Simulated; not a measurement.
## Simulated STM of Ru(0001)-(√3×√3)R30°-C, hcp site

What would an STM show on Ru(0001)-(√3×√3)R30°-C, hcp site at several biases?

Program: an electronic-structure code. Level of theory: plane-wave DFT, PBE-D3(BJ), built-in PAW, in the first sound run; inputs show where later runs differ. Results are calculated unless marked as measured.

### Step 1. The structure

The cell holds 13 atoms: 12 Ru and 1 C. Cell: a = 4.677 Å, b = 4.677 Å, c = 25.057 Å, α = 90.0°, β = 90.0°, γ = 60.0°. Vacuum lies along c.

### Step 2. Relaxing the slab

The structure is relaxed first, because levels and dipoles at a surface follow the positions of the outer atoms.

The input, input.yaml:

```yaml
crystal:
  lattice:
    - [4.6765371804, 0.0, 0.0]
    - [2.3382685902, 4.05, 0.0]
    - [0.0, 0.0, 25.0570087587]
  atoms:
    - { symbol: Ru, position: [0.0, 0.33333333, 0.3392264449] }
    - { symbol: Ru, position: [0.33333333, 0.66666667, 0.3392264449] }
    - { symbol: Ru, position: [0.66666667, 0.0, 0.3392264449] }
    - { symbol: Ru, position: [0.0, 0.0, 0.4245678366] }
    - { symbol: Ru, position: [0.33333333, 0.33333333, 0.4245678366] }
    - { symbol: Ru, position: [0.66666667, 0.66666667, 0.4245678366] }
    - { symbol: Ru, position: [0.0, 0.33333333, 0.5099092283] }
    - { symbol: Ru, position: [0.33333333, 0.66666667, 0.5099092283] }
    - { symbol: Ru, position: [0.66666667, 0.0, 0.5099092283] }
    - { symbol: Ru, position: [0.0, 0.0, 0.59525062] }
    - { symbol: Ru, position: [0.33333333, 0.33333333, 0.59525062] }
    - { symbol: Ru, position: [0.66666667, 0.66666667, 0.59525062] }
    - { symbol: C, position: [0.6666666667, 1.0, 0.6607735551] }
kpoints:
  mp_grid: { grid: [7, 7, 1] }
hamiltonian:
  xc: pbe
  dispersion: d3bj
scf:
  occupations: { method: fermi_dirac, width: 0.1 }
  convergence: { dr2_threshold: 1.0e-08 }
efield:
  axis: 3
  dipole_correction: true
  ramp_position: 0.97
  ramp_width: 0.06
relax:
  f_tol: 0.015
  max_steps: 90
  constraints: [{ sites: [0, 1, 2, 3, 4, 5] }]
output:
  write_potential: true
  write_density: true
  volumetric_format: npy
```

Started as:

```
$ dft run input.yaml --threads 4 --pin off --max-ram 6144MiB --backend cpu --events-out ev --progress --plain --runs-dir out
```

Numbers of over 12 decimals in the logs are rounded to 6 here.

What it wrote:

```text
Engine: dft, aarch64-unknown-linux-gnu
Pseudopotentials: kind: paw
Pseudopotential: Ru, paw, valence charge 16, recommended cutoff 420 eV (normal), Ru.paw
Pseudopotential: C, paw, valence charge 4, recommended cutoff 420 eV (normal), C.paw
Functional definition: PBE
  parameter kappa = 0.804
  parameter beta = 0.066725
  exchange = pbe_x(kappa = kappa, mu = beta*pi^2/3)
  correlation = pbe_c(beta = beta)
Crystal: 13 atoms, lattice volume = 474.579 Å³
Basis set: ecut = 420 eV, 9305 PW (Γ), exchange–correlation on 64×64×360 points (8 copies of the dense FFT grid, shifted against one another)
Bands: 118, of which v1, the nominal top of the filled ones, is band 98 counted from 1 (97 counted from 0)
Symmetry: 6 space group operations
Space group: P31m (ITA 157), of the structure as read, at distance tolerance 7.8e-5 Å
k-points: 8 of 49 (time reversal used)
Non-local potential: Ru, projectors of the file, l = 0: 3, l = 1: 2, l = 2: 2, l = 3: 1
Non-local potential: C, projectors of the file, l = 0: 2, l = 1: 2, l = 2: 1
PAW form: soft (Blöchl's): semilocal exchange-correlation on the pseudo side does not see the compensation charge
PAW one-centre angular grid: Ru, 590 points (default); XC on 64 Gauss nodes
PAW one-centre angular grid: C, 110 points (default); XC on 64 Gauss nodes
Initial density: superposition of atomic densities (neutral atoms: chi_scale 0, normalization atom), corrected by the library's trained network
Initial wavefunctions: pseudopotential atomic-orbital guess
Functional: x = pbe(κ = 0.804, μ = 0.219515), c = pbe(β = 0.066725)
SCF iter   1: F=—  HF=-70792.561431 eV  |F-HF|=—  |Δ(HF+E_count)|=         —  Δρ=8.84e-3  dr2=1.50e0  ethr=1.77e-3  p=-0.145 e·Å  D=-5.52e-2 V/Å  ΔV_dip=1.38 eV  dr2_dipole=8.20e-2  V_vac-E_F(+/−)=6.10/4.72 eV  ⟨swp⟩=8.1  Hψ=4194  notcnv=0
efield: sawtooth ramp at fractional position 0.9700 (set: `efield.ramp_position`, or a place that a band, a saddle search or an elastic batch's reference lends), width 0.0600; the density the first Hamiltonian is built on has a dipole p = -0.145 e·Å; the dipole correction subtracts the counter field D = -5.52e-2 V/Å, which shifts the + side's vacuum level by +1.38 eV against the − side's; the planar-averaged density in the ramp window peaks in size at 2.1e-5 e/Å³
preconditioner: auto → LDOS  [metal: Δε(μ)=0.046 eV  Ē_g=4.502 eV  σ=0.100 eV  W_gap=0.12  n_scr=108 (ndim 8)  ℏωp=17.0 eV  f_vac=0.577  D(μ)=16.29/eV (n_scr^D=108)  β→1.0]
SCF iter   2: F=—  HF=-70792.535639 eV  |F-HF|=—  |Δ(HF+E_count)|=   2.58e-2  Δρ=2.53e-3  dr2=3.13e-2  ethr=7.63e-4  p=-0.134 e·Å  D=-5.10e-2 V/Å  ΔV_dip=1.28 eV  dr2_dipole=1.45e-3  V_vac-E_F(+/−)=6.22/4.94 eV  ⟨swp⟩=1.9  Hψ=1098  notcnv=0
SCF iter   3: F=—  HF=-70792.531658 eV  |F-HF|=—  |Δ(HF+E_count)|=   3.98e-3  Δρ=1.10e-3  dr2=9.30e-3  ethr=1.60e-5  p=-0.129 e·Å  D=-4.92e-2 V/Å  ΔV_dip=1.23 eV  dr2_dipole=5.46e-4  V_vac-E_F(+/−)=6.25/5.01 eV  ⟨swp⟩=3.2  Hψ=2067  notcnv=0
SCF iter   4: F=—  HF=-70792.530760 eV  |F-HF|=—  |Δ(HF+E_count)|=   8.98e-4  Δρ=2.45e-4  dr2=7.57e-4  ethr=4.75e-6  p=-0.128 e·Å  D=-4.87e-2 V/Å  ΔV_dip=1.22 eV  dr2_dipole=1.07e-4  V_vac-E_F(+/−)=6.25/5.02 eV  ⟨swp⟩=2.0  Hψ=1304  notcnv=0
SCF iter   5: F=—  HF=-70792.530722 eV  |F-HF|=—  |Δ(HF+E_count)|=   3.80e-5  Δρ=6.72e-5  dr2=6.17e-5  ethr=3.86e-7  p=-0.126 e·Å  D=-4.82e-2 V/Å  ΔV_dip=1.21 eV  dr2_dipole=2.62e-5  V_vac-E_F(+/−)=6.25/5.04 eV  ⟨swp⟩=2.6  Hψ=1576  notcnv=0
SCF iter   6: F=—  HF=-70792.530749 eV  |F-HF|=—  |Δ(HF+E_count)|=   2.71e-5  Δρ=3.11e-5  dr2=1.17e-5  ethr=3.15e-8  p=-0.126 e·Å  D=-4.79e-2 V/Å  ΔV_dip=1.20 eV  dr2_dipole=1.44e-6  V_vac-E_F(+/−)=6.25/5.05 eV  ⟨swp⟩=2.6  Hψ=1606  notcnv=0
SCF iter   7: F=—  HF=-70792.531263 eV  |F-HF|=—  |Δ(HF+E_count)|=   5.14e-4  Δρ=1.38e-5  dr2=1.81e-6  ethr=5.96e-9  p=-0.125 e·Å  D=-4.77e-2 V/Å  ΔV_dip=1.20 eV  dr2_dipole=4.38e-9  V_vac-E_F(+/−)=6.25/5.05 eV  ⟨swp⟩=2.2  Hψ=1419  notcnv=0
SCF iter   8: F=—  HF=-70792.531264 eV  |F-HF|=—  |Δ(HF+E_count)|=   1.09e-6  Δρ=4.65e-6  dr2=2.36e-7  ethr=9.25e-10  p=-0.125 e·Å  D=-4.77e-2 V/Å  ΔV_dip=1.19 eV  dr2_dipole=1.95e-9  V_vac-E_F(+/−)=6.25/5.05 eV  ⟨swp⟩=2.6  Hψ=1738  notcnv=0
SCF iter   9: F=—  HF=-70792.531264 eV  |F-HF|=—  |Δ(HF+E_count)|=   3.20e-7  Δρ=1.71e-6  dr2=6.99e-8  ethr=1.20e-10  p=-0.125 e·Å  D=-4.76e-2 V/Å  ΔV_dip=1.19 eV  dr2_dipole=5.41e-9  V_vac-E_F(+/−)=6.25/5.05 eV  ⟨swp⟩=2.2  Hψ=1432  notcnv=0
SCF iter  10: F=-70792.531264 eV  HF=-70792.531264 eV  |F-HF|=1.80e-8  |Δ(HF+E_count)|=   1.18e-8  Δρ=6.64e-7  dr2=7.27e-9  ethr=5.10e-12  p=-0.125 e·Å  D=-4.76e-2 V/Å  ΔV_dip=1.19 eV  dr2_dipole=5.64e-10  V_vac-E_F(+/−)=6.25/5.05 eV  ⟨swp⟩=8.5  Hψ=7218  notcnv=0
SCF 1 converged in 10 iterations: F = -70792.531264 eV  dr2 = 7.27e-9
  greatest PAW one-centre occupation: 0.998 electrons in one spin orbital (limit 2), on the Ru atom at site 1 (counted from 0), in its partial waves of l = 0
relax step   1: F+E_penalty+E_count = -70792.53126399 eV  Δ(F+E_penalty+E_count) = +0.000e0 eV  max|allowed force component| = 5.146e0 eV/Å  Δτ_max = 0.0000 Å  (10 SCF iters, accepted)
Initial density: handed on by an earlier stage of this run
Initial wavefunctions: those handed on with the density
iter 1 solved again at ethr=3.20e-4 eV; its pass at ethr=3.10e-3 eV (dr2=6.27e-1 eV) is discarded
SCF iter   1: F=—  HF=-70793.669365 eV  |F-HF|=—  |Δ(HF+E_count)|=         —  Δρ=7.33e-3  dr2=6.54e-1  ethr=3.20e-4  p=-0.125 e·Å  D=-4.76e-2 V/Å  ΔV_dip=1.19 eV  dr2_dipole=1.17e-1  V_vac-E_F(+/−)=6.24/5.05 eV  ⟨swp⟩=2.0  Hψ=3183  notcnv=0
efield: sawtooth ramp at fractional position 0.9700 (set: `efield.ramp_position`, or a place that a band, a saddle search or an elastic batch's reference lends), width 0.0600; the density the first Hamiltonian is built on has a dipole p = -0.125 e·Å; the dipole correction subtracts the counter field D = -4.76e-2 V/Å, which shifts the + side's vacuum level by +1.19 eV against the − side's; the planar-averaged density in the ramp window peaks in size at 8.6e-7 e/Å³
preconditioner: auto → LDOS  [metal: Δε(μ)=0.055 eV  Ē_g=4.574 eV  σ=0.100 eV  W_gap=0.14  n_scr=108 (ndim 8)  ℏωp=17.0 eV  f_vac=0.579  D(μ)=15.31/eV (n_scr^D=108)  β→1.0]
SCF iter   2: F=—  HF=-70793.637847 eV  |F-HF|=—  |Δ(HF+E_count)|=   3.15e-2  Δρ=5.06e-3  dr2=2.13e-1  ethr=3.20e-4  p=-0.106 e·Å  D=-4.05e-2 V/Å  ΔV_dip=1.01 eV  dr2_dipole=3.15e-3  V_vac-E_F(+/−)=6.04/5.02 eV  ⟨swp⟩=2.9  Hψ=1869  notcnv=0
[...]
SCF iter   9: F=—  HF=-70794.109581 eV  |F-HF|=—  |Δ(HF+E_count)|=   2.98e-7  Δρ=1.69e-6  dr2=1.04e-8  ethr=5.22e-11  p=-0.083 e·Å  D=-3.15e-2 V/Å  ΔV_dip=0.79 eV  dr2_dipole=8.58e-10  V_vac-E_F(+/−)=5.81/5.02 eV  ⟨swp⟩=2.9  Hψ=2002  notcnv=0  defer=1
SCF iter  10: F=-70794.109581 eV  HF=-70794.109581 eV  |F-HF|=2.13e-8  |Δ(HF+E_count)|=   1.10e-7  Δρ=6.00e-7  dr2=2.55e-9  ethr=5.10e-12  p=-0.083 e·Å  D=-3.15e-2 V/Å  ΔV_dip=0.79 eV  dr2_dipole=1.82e-10  V_vac-E_F(+/−)=5.81/5.02 eV  ⟨swp⟩=10.4  Hψ=6750  notcnv=0
SCF 3 converged in 10 iterations: F = -70794.109581 eV  dr2 = 2.55e-9
  greatest PAW one-centre occupation: 0.998 electrons in one spin orbital (limit 2), on the Ru atom at site 2 (counted from 0), in its partial waves of l = 0
relax step   3: F+E_penalty+E_count = -70794.10958106 eV  Δ(F+E_penalty+E_count) = -5.087e-1 eV  max|allowed force component| = 2.926e0 eV/Å  Δτ_max = 0.2000 Å  (10 SCF iters, accepted)
[...]
relax step   4: F+E_penalty+E_count = -70794.37410347 eV  Δ(F+E_penalty+E_count) = -2.645e-1 eV  max|allowed force component| = 9.655e-1 eV/Å  Δτ_max = 0.1949 Å  (10 SCF iters, accepted)
[...]
relax step   5: F+E_penalty+E_count = -70794.42868535 eV  Δ(F+E_penalty+E_count) = -5.458e-2 eV  max|allowed force component| = 1.032e-1 eV/Å  Δτ_max = 0.0413 Å  (8 SCF iters, accepted)
[...]
relax step   6: F+E_penalty+E_count = -70794.42918233 eV  Δ(F+E_penalty+E_count) = -4.970e-4 eV  max|allowed force component| = 1.980e-2 eV/Å  Δτ_max = 0.0053 Å  (6 SCF iters, accepted)
SCF iter   1: F=—  HF=-70794.428671 eV  |F-HF|=—  |Δ(HF+E_count)|=         —  Δρ=5.56e-5  dr2=1.34e-5  ethr=2.20e-7  p=-0.054 e·Å  D=-2.06e-2 V/Å  ΔV_dip=0.52 eV  dr2_dipole=2.12e-6  V_vac-E_F(+/−)=5.55/5.03 eV  ⟨swp⟩=2.0  Hψ=1502  notcnv=0  defer=3
efield: sawtooth ramp at fractional position 0.9700 (set: `efield.ramp_position`, or a place that a band, a saddle search or an elastic batch's reference lends), width 0.0600; the density the first Hamiltonian is built on has a dipole p = -0.054 e·Å; the dipole correction subtracts the counter field D = -2.06e-2 V/Å, which shifts the + side's vacuum level by +0.52 eV against the − side's; the planar-averaged density in the ramp window peaks in size at 7.4e-7 e/Å³
preconditioner: auto → LDOS  [metal: Δε(μ)=0.022 eV  Ē_g=4.766 eV  σ=0.100 eV  W_gap=0.06  n_scr=108 (ndim 8)  ℏωp=17.0 eV  f_vac=0.587  D(μ)=13.48/eV (n_scr^D=96)  β→1.0]
SCF iter   2: F=—  HF=-70794.429206 eV  |F-HF|=—  |Δ(HF+E_count)|=   5.35e-4  Δρ=2.45e-5  dr2=2.63e-6  ethr=6.84e-9  p=-0.054 e·Å  D=-2.06e-2 V/Å  ΔV_dip=0.52 eV  dr2_dipole=5.96e-8  V_vac-E_F(+/−)=5.55/5.03 eV  ⟨swp⟩=3.0  Hψ=2207  notcnv=0  defer=3
SCF iter   3: F=—  HF=-70794.429206 eV  |F-HF|=—  |Δ(HF+E_count)|=   4.56e-7  Δρ=7.71e-6  dr2=4.57e-7  ethr=1.34e-9  p=-0.054 e·Å  D=-2.06e-2 V/Å  ΔV_dip=0.52 eV  dr2_dipole=4.98e-8  V_vac-E_F(+/−)=5.55/5.03 eV  ⟨swp⟩=2.4  Hψ=1734  notcnv=0  defer=3
SCF iter   4: F=—  HF=-70794.429206 eV  |F-HF|=—  |Δ(HF+E_count)|=   6.56e-8  Δρ=2.22e-6  dr2=3.43e-8  ethr=2.33e-10  p=-0.054 e·Å  D=-2.06e-2 V/Å  ΔV_dip=0.52 eV  dr2_dipole=6.12e-9  V_vac-E_F(+/−)=5.55/5.03 eV  ⟨swp⟩=3.0  Hψ=1775  notcnv=0  defer=3
SCF iter   5: F=-70794.429206 eV  HF=-70794.429206 eV  |F-HF|=8.12e-9  |Δ(HF+E_count)|=   8.63e-9  Δρ=4.51e-7  dr2=2.93e-9  ethr=5.10e-12  p=-0.054 e·Å  D=-2.06e-2 V/Å  ΔV_dip=0.52 eV  dr2_dipole=9.97e-10  V_vac-E_F(+/−)=5.55/5.03 eV  ⟨swp⟩=10.0  Hψ=7052  notcnv=0
SCF 7 converged in 5 iterations: F = -70794.429206 eV  dr2 = 2.93e-9
relax step   7: F+E_penalty+E_count = -70794.42920556 eV  Δ(F+E_penalty+E_count) = -2.323e-5 eV  max|allowed force component| = 5.221e-4 eV/Å  Δτ_max = 0.0015 Å  (5 SCF iters, accepted)
NSCF: frozen V_eff on 8 k-points
the band table was solved once a step of the walk had ended and its energy, with any forces and stress, was formed, with the checks that follow a solve (4245 applications of the Hamiltonian). They found nothing against the state; the energy, forces and stress were not computed again (output.eigenvalues in the input reference)
SCF converged after 5 iterations
Free energy (F): -70794.429206 eV
Harris-Foulkes:  -70794.429206 eV  (|F-HF|=8.12e-9)
Internal energy: -70793.982759 eV  (E = F + TS)
E sigma→0 (E₀):  -70794.205982 eV
Entropy (-TS):   -0.446446 eV (-34.342 meV/atom)
Fermi energy:    4.860948 eV
Dipole field:    D = -0.020663 V/Å  (p = -0.054191 e·Å, saw-weighted, corrected)
Work function:   Φ+ = 5.5500 eV   Φ− = 5.0323 eV
Levels:          The Fermi level and band energies are counted from a zero that moves with the ramp; work functions are not
--- Per-component energies (eV) ---
  E_band       = -4212.251187
  E_kinetic    = 6252.873696
  E_local      = -348375.452319  (includes V_loc(G=0)·N_el)
  E_nonlocal   = 4149.320941
  E_hartree    = 169676.886367
  E_xc         = -2328.282089
  E_vxc        = -2921.336016  (∫ρ·V_xc dr)
  E_paw        = -41629.016537  (= ΣΔE_a)
  E_vpaw       = -2668.443486  (= ΣTr[D̂ρ^β])
  E_aug_tail   = -0.002318  (compensation charges beyond the density's cutoff)
  E_efield     = 0.000560  (sawtooth field / dipole correction)
  E_vefield    = -2.992719  (∫n·V_field dr)
  E_ewald      = 141465.472265
  E_disp       = -5.783326  (pairwise vdW)
  E_smearing   = -0.446446  (= −TS)
  E_closure    = -0.000000  (closes the sum)
  Σ components = -70794.429206   (vs F -70794.429206, Δ=0.00e0)
--- Forces (eV/Å), atoms counted from 1 ---
  atom   1  Ru     0.00000000    -0.00000000     0.79208060
  atom   2  Ru     0.00000000     0.00000000     0.79208060
  atom   3  Ru    -0.00000000     0.00000000     0.63188638
  atom   4  Ru     0.02534193     0.00000000    -0.73888831
  atom   5  Ru    -0.01267096     0.02194676    -0.73888831
  atom   6  Ru    -0.01267096    -0.02194676    -0.73888831
  atom   7  Ru    -0.00000000    -0.00000000     0.00030807
  atom   8  Ru    -0.00000000    -0.00000000     0.00030807
  atom   9  Ru     0.00000000    -0.00000000     0.00019691
  atom  10  Ru     0.00052209     0.00000000    -0.00007122
  atom  11  Ru    -0.00026105     0.00045215    -0.00007122
  atom  12  Ru    -0.00026105    -0.00045215    -0.00007122
  atom  13  C     -0.00000000     0.00000000     0.00004007
  max |Σ_I F_I| component: 2.21e-5 eV/Å
--- Band table (eV; the first three rows and the last of 8) ---
  k-point 0: bands = [... 94 lower, 4.0424, 4.0424, 4.6912, 4.6912, 5.2127, 5.2127, 5.3219, 5.3219, ... 16 higher]
  k-point 1: bands = [... 94 lower, 3.9764, 4.0625, 4.5389, 4.6920, 4.8628, 5.0351, 5.2041, 5.2702, ... 16 higher]
  k-point 2: bands = [... 94 lower, 4.1011, 4.3953, 4.4822, 4.6026, 4.7421, 4.9121, 5.1233, 5.3323, ... 16 higher]
  k-point 7: bands = [... 94 lower, 4.5998, 4.6356, 4.8042, 4.8991, 5.0709, 5.1944, 5.2472, 5.2501, ... 16 higher]
--- Relaxed structure (7 steps of the walk, 7 accepted, 0 SCFs on fresh bases) ---
  F+E_penalty+E_count = -70794.42920556 eV   max|allowed force component| = 5.221e-4 eV/Å
  atoms:
    - { symbol: Ru, position: [-5.551115123125783e-17, 0.333333, 0.3392264449] }
    - { symbol: Ru, position: [0.333333, 0.666667, 0.3392264449] }
    - { symbol: Ru, position: [0.666667, 0.0, 0.3392264449] }
    - { symbol: Ru, position: [-1.666666727705691e-9, 0.0, 0.424568] }
    - { symbol: Ru, position: [0.333333, 0.333333, 0.424568] }
    - { symbol: Ru, position: [0.666667, 0.666667, 0.424568] }
    - { symbol: Ru, position: [-5.551115123125783e-17, 0.333333, 0.509906] }
    - { symbol: Ru, position: [0.333333, 0.666667, 0.509906] }
    - { symbol: Ru, position: [0.666667, 0.0, 0.509394] }
    - { symbol: Ru, position: [0.00768429, 0.0, 0.594611] }
    - { symbol: Ru, position: [0.325649, 0.341018, 0.594611] }
    - { symbol: Ru, position: [0.666667, 0.658982, 0.594611] }
    - { symbol: C, position: [0.666667, 1.0, 0.636689] }
```

Wall time 1.8 min (4 threads of Arm Neoverse V1, shared host); peak memory 1.4 GiB.

The steps of the relaxation:

```
step  energy less that of the first step (eV)  largest force component (eV/Å)
   1                                   0.0000                          5.1457
   2                                  -1.0696                          4.2262
   3                                  -1.5783                          2.9256
   4                                  -1.8428                          0.9655
   5                                  -1.8974                          0.1032
   6                                  -1.8979                          0.0198
   7                                  -1.8979                          0.0005
```

The run keeps the 6 symmetry operations that it works with, so distortions that break them were not tested.

The atoms that moved most (Å):

```
atom      dx      dy      dz  length
 C13   0.000   0.000  -0.603   0.603
Ru12  -0.018  -0.031  -0.016   0.039
Ru11  -0.018   0.031  -0.016   0.039
Ru10   0.036   0.000  -0.016   0.039
 Ru9   0.000   0.000  -0.013   0.013
```

This step gave:

```
energy at zero smearing        : -70794.2060 eV
work function, upper face      : 5.550 eV
work function, lower face      : 5.032 eV
dipole along the normal        : -0.05419 e·Å
step between the vacuum levels : 0.5177 eV
```

The relaxation took 7 steps and lowered the energy by 1.9 eV; the largest force on the free atoms ends at 5.2e-4 eV/Å.

The work function of the upper face is 5.55 eV.

[end of part 1 of 3]

[Logs are printed without paths, hosts, clocks, repeated set-up lines and the standing remarks that a program may print on its own settings, such as how far it seeks lower states.]

[Hosts, paths, dates, database ids (printed as entryN), source tags and the programs' standing remarks are cut or masked in the printed files.]
